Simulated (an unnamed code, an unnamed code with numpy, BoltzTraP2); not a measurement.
# BaCaSe2 (invented, alpha-NaFeO2 type): band edges, effective masses and transport, part 2 of 3

Aim: where do the bands of BaCaSe2 (invented, alpha-NaFeO2 type) have their extrema, how heavy are electrons and holes, and what Seebeck coefficient follows?

unnamed code; DFT PBEsol, scalar-relativistic, plane waves, PAW.

So far, gap on the ground-state mesh (eV): step 2 (a first look on a coarse mesh) 1.99; step 3 (relaxing cell and atoms) 1.70; step 4 (relaxing cell and atoms, k-mesh 9×9×9, smearing width 0.02 eV) 1.74. The relaxed cell has a = 4.386, c = 21.577 Å (conventional setting).

## 6. Bands over the whole zone

Transport needs the bands over the whole zone. They are solved at fixed density on 18×18×18 points, with empty bands.

The input, input.yaml:

```yaml
crystal:
  lattice:
    - [2.1927994535, 1.2660131902, 7.1923026394]
    - [-2.1927994535, 1.2660131902, 7.1923026394]
    - [0.0, -2.5320268741, 7.1923025525]
  atoms:
    - { symbol: Ca, position: [1.0, 0.0, 0.0] }
    - { symbol: Ba, position: [0.5, 0.5, 0.5] }
    - { symbol: Se, position: [0.2587290376, 0.2587290376, 0.2587290376] }
    - { symbol: Se, position: [0.7412709624, 0.7412709624, 0.7412709624] }
kpoints:
  mp_grid: { grid: [9, 9, 9] }
  band_path:
    path:
      - [[0.0, 0.0, 0.0], [0.5, 0.5, 0.5], [0.81267718, 0.18732282, 0.5]]
      - [[0.5, -0.18732282, 0.18732282], [0.5, 0.0, 0.0], [0.0, 0.0, 0.0], [0.34366141, -0.34366141, 0.0]]
      - [[0.65633859, 0.0, 0.34366141], [0.5, 0.0, 0.5], [0.0, 0.0, 0.0]]
    npoints: 8
hamiltonian:
  xc: pbesol
scf:
  occupations: { method: gaussian, width: 0.01 }
  n_extra_bands: 10
output:
  eigenvalues: true
  boltztrap: { nscf_kmesh: [18, 18, 18] }
checkpoint:
  read: start.run
  write: ck
  compress: false
  write_wavefunctions: false
  write_every: 100000
```

Run with:

```bash
> dft run input.yaml --threads 2 --pin off --max-ram 5120MiB --backend cpu --events-out ev --progress --plain --runs-dir out
```

Numbers of over 12 decimals in the logs are rounded to 6 here.

The program printed:

```text
Warning: checkpoint.read: basis.xc_grid differs: saved 2, current 1 (points along each axis for each point of the dense box; where the key is left out runs that use forces, runs that use the stress, dielectric runs by a finite field, finite-displacement phonons, runs of phonons.displacement_patterns under a GGA or a meta-GGA, phonons by method: dfpt, dielectric runs by the response, runs on support functions, runs on [...]
[...]
Crystal: 4 atoms, lattice volume = 119.800 Å³
Basis set: ecut = 420 eV, 2383 PW (Γ), FFT grids on a1−a3, a2−a3, a3
Bands: 36, of which v1, the nominal top of the filled ones, is band 26 counted from 1 (25 counted from 0)
Symmetry: 12 space group operations
[...]
k-points: 85 of 729
[...]
SCF iter   3: F=-18512.860900 eV  HF=-18512.860900 eV  |F-HF|=3.15e-9  |Δ(HF+E_count)|=   4.63e-9  Δρ=9.09e-7  dr2=6.68e-10  ethr=4.96e-12  ⟨swp⟩=2.0  Hψ=9468  notcnv=0
SCF 1 converged in 3 iterations: F = -18512.860900 eV  dr2 = 6.68e-10
[...]
NSCF: frozen V_eff on 59 k-points
[...]
SCF converged after 3 iterations
Free energy (F): -18512.860900 eV
[...]
Internal energy: -18512.860900 eV  (E = F + TS)
E sigma→0 (E₀):  -18512.860900 eV
Fermi energy:    7.872711 eV
[...]
--- Band table (eV; the first three rows and the last of 85) ---
  k-point 0: bands = [... 22 lower, 5.7642, 6.9147, 6.9147, 7.0041, 9.9402, 10.4083, 10.5351, 10.5351, ... 6 higher]
  k-point 1: bands = [... 22 lower, 5.7817, 6.3944, 6.8061, 6.8430, 10.2873, 10.3595, 10.7682, 10.7987, ... 6 higher]
  k-point 2: bands = [... 22 lower, 5.7173, 5.8135, 6.5112, 6.5825, 10.0476, 10.8355, 11.2163, 11.4347, ... 6 higher]
  k-point 84: bands = [... 22 lower, 6.0766, 6.2409, 6.3672, 6.3854, 10.1403, 10.5898, 11.2244, 11.3061, ... 6 higher]
```

The job ended after 46 s (2 threads of Intel Xeon Platinum 8259CL at 2.50GHz (Skylake/Cascade Lake), shared host; peak memory 1.3 GiB).

The electronic bands at the labelled points (eV, zero at the Fermi level of the run; v1 is the highest filled band, c1 the lowest empty one):

```csv
point,v4,v3,v2,v1,c1,c2,c3,c4
Γ,-2.11,-0.96,-0.96,-0.87,2.07,2.54,2.66,2.66
halfway,-1.98,-1.49,-1.18,-1.18,2.47,2.73,2.89,2.89
T,-1.69,-1.69,-1.56,-1.56,2.43,2.79,3.45,3.45
halfway,-1.98,-1.82,-1.53,-1.40,2.04,2.10,3.83,3.94
H2,-2.50,-2.32,-1.75,-1.64,2.54,2.93,4.12,4.19
jump to H0,-2.50,-2.32,-1.75,-1.64,2.54,2.93,4.12,4.19
halfway,-2.18,-2.13,-1.96,-1.65,2.60,3.12,3.69,4.02
L,-2.40,-2.07,-1.58,-1.58,1.93,2.51,4.42,4.67
halfway,-2.17,-2.05,-1.44,-1.34,2.11,3.06,3.36,3.74
Γ,-2.11,-0.96,-0.96,-0.87,2.07,2.54,2.66,2.66
halfway,-2.21,-2.05,-1.79,-1.52,2.71,3.07,3.36,3.42
S0,-2.48,-2.25,-1.86,-1.61,2.57,3.25,3.60,4.43
jump to S2,-2.48,-2.25,-1.86,-1.61,2.57,3.25,3.60,4.43
halfway,-2.30,-2.21,-1.83,-1.45,1.39,3.60,4.03,4.65
F,-2.13,-2.08,-1.56,-1.43,0.83,3.86,3.98,4.28
halfway,-2.09,-1.87,-1.60,-1.58,2.16,2.70,3.42,3.48
Γ,-2.11,-0.96,-0.96,-0.87,2.07,2.54,2.66,2.66
```

On this path the gap is indirect, 1.70 eV, with the valence top at Γ and the conduction bottom at F. The least direct gap is 2.26 eV.

## 7. Effective masses

The curvature is taken from levels at small steps around each extremum, in 13 directions and at two step lengths.

input.yaml, the sections that differ from step 6:

```yaml
kpoints:
  mp_grid: { grid: [9, 9, 9] }
output:
  eigenvalues: true
  eigenstates:
    kpoints:
      - [0.0, -0.5, -0.5]
      - [0.002791959, -0.502791959, -0.5]
      - [0.001611938, -0.498388062, -0.503223877]
      - [0.009157524, -0.490842476, -0.490842476]
      - [0.003114025, -0.500834401, -0.502279625]
      - [0.000834401, -0.503114025, -0.497720375]
      - [0.008449561, -0.495498866, -0.493524653]
      - [-0.004501134, -0.508449561, -0.506475347]
      [... 98 more points cut here ...]
# crystal, hamiltonian, scf, checkpoint: as in step 6
```

The program printed:

```text
[...]
Crystal: 4 atoms, lattice volume = 119.800 Å³
Basis set: ecut = 420 eV, 2383 PW (Γ), FFT grids on a1−a3, a2−a3, a3
Bands: 36, of which v1, the nominal top of the filled ones, is band 26 counted from 1 (25 counted from 0)
Symmetry: 12 space group operations
[...]
k-points: 85 of 729
[...]
SCF iter   3: F=-18512.860900 eV  HF=-18512.860900 eV  |F-HF|=3.15e-9  |Δ(HF+E_count)|=   4.63e-9  Δρ=9.09e-7  dr2=6.68e-10  ethr=4.96e-12  ⟨swp⟩=2.0  Hψ=9468  notcnv=0
SCF 1 converged in 3 iterations: F = -18512.860900 eV  dr2 = 6.68e-10
[...]
SCF converged after 3 iterations
Free energy (F): -18512.860900 eV
[...]
Internal energy: -18512.860900 eV  (E = F + TS)
E sigma→0 (E₀):  -18512.860900 eV
Fermi energy:    7.872711 eV
[...]
--- Band table (eV; the first three rows and the last of 85) ---
  k-point 0: bands = [... 22 lower, 5.7642, 6.9147, 6.9147, 7.0041, 9.9402, 10.4083, 10.5351, 10.5351, ... 6 higher]
  k-point 1: bands = [... 22 lower, 5.7817, 6.3944, 6.8061, 6.8430, 10.2873, 10.3595, 10.7682, 10.7987, ... 6 higher]
  k-point 2: bands = [... 22 lower, 5.7173, 5.8135, 6.5112, 6.5825, 10.0476, 10.8355, 11.2163, 11.4347, ... 6 higher]
  k-point 84: bands = [... 22 lower, 6.0766, 6.2409, 6.3672, 6.3854, 10.1403, 10.5898, 11.2244, 11.3061, ... 6 higher]
```

It took 19 s on 2 threads; peak memory 0.61 GiB; 37 s of CPU time.

This step gave:

| Property | Result |
| --- | --- |
| gap | 1.701 eV |
| least direct gap at the extrema | 2.260 eV |

Principal masses from central differences at 0.008 and 0.03 1/Å; none where several bands meet, where no mass tensor could be fitted or where the gap at the point is too small for a parabola. Band extrema:

```csv
band,point,k1,k2,k3,valleys in the zone,degeneracy,E - E_VBM (eV),direct gap there (eV),m1 (m_e),m2 (m_e),m3 (m_e),DOS mass of one valley (m_e),conductivity mass (m_e),non-parabolicity (1/eV)
conduction,F,0,-0.5,-0.5,3,1,1.701,2.26,0.278,0.292,1.33,0.476,0.386,-
valence,Γ,0,0,0,1,1,0,2.936,0.225,0.634,0.634,0.449,0.395,-
```

Cartesian directions of the cell. Directional masses, by row:

```csv
band,point,branch from the edge,offset from the edge (eV),m along 100 (m_e),m along 010 (m_e),m along 001 (m_e),m along 110 (m_e),m along 101 (m_e),m along 011 (m_e),m along 111 (m_e)
conduction,F,1,0,0.47,0.334,0.376,0.552,0.811,0.464,1.14
valence,Γ,1,0,0.633,0.633,0.225,0.633,0.333,0.332,0.395
valence,Γ,2,0.0894,0.955,0.963,0.716,0.959,0.887,0.613,1.17
valence,Γ,3,0.0894,0.215,0.215,0.716,0.215,0.32,0.382,0.257
```

Band alignment, in eV, zero at the valence-band maximum:

```csv
,energy (eV)
conduction F,1.70
valence Γ,0.00
valence Γ,-0.09
valence Γ,-0.09
```

The refined gap is 1.701 eV, 36 meV under the value on the ground-state mesh, which misses an extremum. Spin–orbit coupling is left out, and with these heavy atoms it can move the edges and change the masses.

## 8. Transport from the interpolated bands

Boltzmann transport with one relaxation time: doping only moves the chemical potential, and τ drops out of the Seebeck and Hall coefficients.

This step: DFT PBEsol, scalar-relativistic, plane waves, PAW (unnamed code with numpy post-processing).

This step gave:

* hole density-of-states mass at 300 K: 0.64 m_e, all valleys
* electron density-of-states mass at 300 K: 1.01 m_e, all valleys; rough where light
* gap used: 1.701 eV

Rigid bands, constant relaxation time; rows that the mesh does not resolve are left out; y agrees with x. Transport, by row, the first 40 of 48 rows:

```csv
T (K),"doping (cm^-3, + holes)",mu - E_VBM (eV),S x (uV/K),S z (uV/K),sigma/tau x (1/(Ω m s)),sigma/tau z (1/(Ω m s)),kappa_e/tau x (W/(m K s)),kappa_e/tau z (W/(m K s)),S² sigma/tau x (W/(m K² s)),S² sigma/tau z (W/(m K² s)),"R_H, B along z (cm³/C)",Lorenz number (1e-8 V²/K²),conductivity mass (m_e),minority/majority carriers,mean S with tau ~ 1/DOS (uV/K)
300,-1.00e21,2.042,-31.3,-30.5,6.25e19,6.20e19,4.47e14,4.45e14,6.11e10,5.77e10,-0.00554,2.39,0.452,6.40e-37,-17.5
300,-3.00e20,1.857,-66.5,-65.7,1.99e19,2.03e19,1.36e14,1.38e14,8.79e10,8.77e10,-0.0185,2.27,0.422,2.80e-33,-42.6
300,-1.00e20,1.77,-122.2,-122.2,6.87e18,7.04e18,4.31e13,4.40e13,1.03e11,1.05e11,-0.0553,2.09,0.407,2.30e-31,-87.7
300,-3.00e19,1.716,-206.9,-207.2,2.10e18,2.15e18,1.22e13,1.25e13,9.01e10,9.24e10,-0.184,1.94,0.399,6.40e-30,-165.2
300,-1.00e19,1.681,-295.5,-295.8,7.05e17,7.21e17,3.97e12,4.05e12,6.16e10,6.31e10,-0.553,1.87,0.397,7.50e-29,-250.9
300,-3.00e18,1.647,-397.1,-397.4,2.12e17,2.17e17,1.18e12,1.20e12,3.34e10,3.42e10,-1.84,1.85,0.396,9.20e-28,-351.2
300,-1.00e18,1.618,-491.1,-491.4,7.07e16,7.23e16,3.91e11,4.00e11,1.71e10,1.75e10,-5.53,1.84,0.396,8.50e-27,-444.9
300,-1.00e17,1.558,-689.3,-689.6,7.07e15,7.23e15,3.91e10,3.99e10,3.36e9,3.44e9,-55.3,1.84,0.396,8.60e-25,-642.8
300,1.00e17,0.1255,689.4,634,3.55e15,5.88e15,2.97e10,3.79e10,1.69e9,2.36e9,61.2,2.5,0.652,8.60e-25,554.6
300,1.00e18,0.0655,492.3,436.9,3.54e16,5.83e16,2.96e11,3.78e11,8.59e9,1.11e10,6.12,2.5,0.654,8.50e-27,357.5
300,3.00e18,0.0361,400.6,345.1,1.06e17,1.72e17,8.83e11,1.13e12,1.70e10,2.05e10,2.04,2.51,0.66,9.10e-28,265.7
300,1.00e19,0.0018,305.9,250.8,3.52e17,5.42e17,2.89e12,3.70e12,3.30e10,3.41e10,0.611,2.53,0.678,7.20e-29,171.3
300,3.00e19,-0.0343,230.5,179.8,1.05e18,1.43e18,8.31e12,1.05e13,5.60e10,4.63e10,0.204,2.56,0.717,5.90e-30,99.3
300,1.00e20,-0.0841,161.9,131.3,3.54e18,3.80e18,2.53e13,2.94e13,9.29e10,6.54e10,0.0639,2.45,0.777,2.60e-31,53.5
300,3.00e20,-0.1455,104.5,97.9,1.06e19,9.72e18,7.06e13,6.94e13,1.16e11,9.32e10,0.0236,2.27,0.82,8.10e-33,46.6
300,1.00e21,-0.253,54.3,57.2,3.23e19,2.93e19,2.24e14,2.09e14,9.53e10,9.58e10,0.00725,2.33,0.9,3.80e-35,21.1
600,-1.00e21,2.035,-61.3,-60.1,6.18e19,6.13e19,8.40e14,8.36e14,2.32e11,2.22e11,-0.00554,2.27,0.457,5.10e-19,-35.6
600,-3.00e20,1.842,-121.6,-119.8,1.96e19,1.99e19,2.45e14,2.46e14,2.90e11,2.86e11,-0.0185,2.08,0.429,7.10e-17,-85.1
600,-1.00e20,1.741,-197.3,-196.2,6.70e18,6.84e18,7.85e13,7.89e13,2.61e11,2.63e11,-0.0554,1.94,0.417,1.50e-15,-153.9
600,-3.00e19,1.663,-293.3,-292.5,2.03e18,2.08e18,2.30e13,2.31e13,1.75e11,1.78e11,-0.185,1.87,0.413,2.30e-14,-246.4
600,-1.00e19,1.601,-385.6,-384.9,6.80e17,6.95e17,7.60e12,7.65e12,1.01e11,1.03e11,-0.554,1.85,0.411,2.30e-13,-337.6
600,-3.00e18,1.537,-488.5,-487.8,2.04e17,2.09e17,2.27e12,2.29e12,4.88e10,4.97e10,-1.85,1.84,0.411,2.60e-12,-440.1
600,-1.00e18,1.48,-583,-582.3,6.82e16,6.96e16,7.57e11,7.62e11,2.32e10,2.36e10,-5.54,1.84,0.411,2.40e-11,-534.4
600,-1.00e17,1.36,-781.3,-780.6,6.82e15,6.96e15,7.56e10,7.62e10,4.16e9,4.24e9,-55.4,1.84,0.411,2.40e-9,-732.6
600,1.00e17,0.3335,836.3,803.1,3.43e15,3.82e15,4.60e10,5.72e10,2.40e9,2.47e9,67.3,2.33,0.792,2.40e-9,693.4
600,1.00e18,0.2143,638,605.1,3.43e16,3.82e16,4.60e11,5.71e11,1.39e10,1.40e10,6.73,2.33,0.792,2.40e-11,495.4
600,3.00e18,0.1572,543.8,511.2,1.03e17,1.14e17,1.38e12,1.71e12,3.04e10,2.98e10,2.24,2.33,0.794,2.60e-12,401.6
600,1.00e19,0.0938,441.4,410.2,3.42e17,3.76e17,4.56e12,5.62e12,6.67e10,6.33e10,0.675,2.32,0.797,2.30e-13,301
600,3.00e19,0.0339,350.2,322.7,1.02e18,1.10e18,1.35e13,1.64e13,1.26e11,1.14e11,0.226,2.29,0.806,2.40e-14,214.8
600,1.00e20,-0.0378,255.7,238,3.39e18,3.41e18,4.33e13,5.02e13,2.22e11,1.93e11,0.0691,2.24,0.829,1.80e-15,136
600,3.00e20,-0.1164,177.3,173.4,9.96e18,9.37e18,1.24e14,1.33e14,3.13e11,2.82e11,0.0239,2.17,0.866,1.30e-16,87.3
600,1.00e21,-0.2343,106,113.9,3.03e19,2.83e19,3.94e14,4.03e14,3.40e11,3.67e11,0.00737,2.23,0.951,4.00e-18,42.4
900,-1.00e21,2.024,-89.2,-87.4,6.09e19,6.04e19,1.19e15,1.17e15,4.85e11,4.61e11,-0.00555,2.16,0.464,7.90e-13,-54.7
900,-3.00e20,1.818,-163.2,-161.1,1.93e19,1.94e19,3.43e14,3.41e14,5.13e11,5.04e11,-0.0185,1.97,0.438,3.70e-11,-120.3
900,-1.00e20,1.696,-246.7,-244.8,6.54e18,6.63e18,1.12e14,1.11e14,3.98e11,3.98e11,-0.0555,1.88,0.429,5.40e-10,-199.3
900,-3.00e19,1.589,-346.1,-344.3,1.98e18,2.01e18,3.30e13,3.29e13,2.37e11,2.38e11,-0.185,1.84,0.425,7.10e-9,-296.7
900,-1.00e19,1.5,-439.5,-437.8,6.61e17,6.71e17,1.10e13,1.09e13,1.28e11,1.29e11,-0.555,1.83,0.424,6.70e-8,-389.5
900,-3.00e18,1.405,-542.8,-541.1,1.98e17,2.02e17,3.29e12,3.28e12,5.85e10,5.90e10,-1.85,1.83,0.424,7.60e-7,-492.5
900,-1.00e18,1.32,-637.3,-635.6,6.62e16,6.72e16,1.10e12,1.09e12,2.69e10,2.72e10,-5.55,1.83,0.424,6.90e-6,-587
900,-1.00e17,1.141,-834.9,-833.2,6.62e15,6.73e15,1.20e11,1.20e11,4.62e9,4.67e9,-55.4,2.01,0.423,6.90e-4,-784.8
```

Mean of the diagonal. The Seebeck coefficient by p-type doping:

```csv
p-type doping (cm^-3),300 K (μV/K),600 K (μV/K),900 K (μV/K)
1.0e17,671,825,902
1.0e18,474,627,708
3.0e18,382,533,613
1.0e19,288,431,510
3.0e19,214,341,417
1.0e20,152,250,318
3.0e20,102,176,234
1.0e21,55.3,109,155
```

The density of states has structure finer than the step of the table below, so its rows give means over 0.2 eV, whole bins alone (the curve runs from -1.5 to 3.2 eV). Peaks (eV: height): -1.20: 12.2, -0.72: 9.84.

Table of density of states by energy, zero at the valence-band maximum; means over each step:

```csv
energy (eV),density of states (states/eV/cell)
-1.4,5.16
-1.2,9.29
-1.0,6.98
-0.8,8.72
-0.6,6.48
-0.4,2.34
-0.2,0.782
0.0,0.0573
0.2,0
0.4,0
0.6,0
0.8,0
1.0,0
1.2,0
1.4,0
1.6,0.00115
1.8,0.253
2.0,0.510
2.2,0.728
2.4,0.947
2.6,1.16
2.8,1.52
3.0,1.64
```

Settings: bands on 18×18×18 points, 3242 star functions (5 a point), sums on 120×120×120; no shift of the gap.

The thermal density-of-states mass of electrons, 1.0 mₑ, agrees with 0.99 mₑ from the curvature and the valley count.

(Continued in part 3 of 3.)

[Launcher and loader lines and one remark on files are left out of these logs.]

[Logs are printed without paths, hosts, clocks, repeated set-up lines and the standing remarks that a program may print on its own settings, such as how far it seeks lower states.]

[Hosts, paths, dates, database ids (printed as entryN), source tags and the programs' standing remarks are cut or masked in the printed files.]
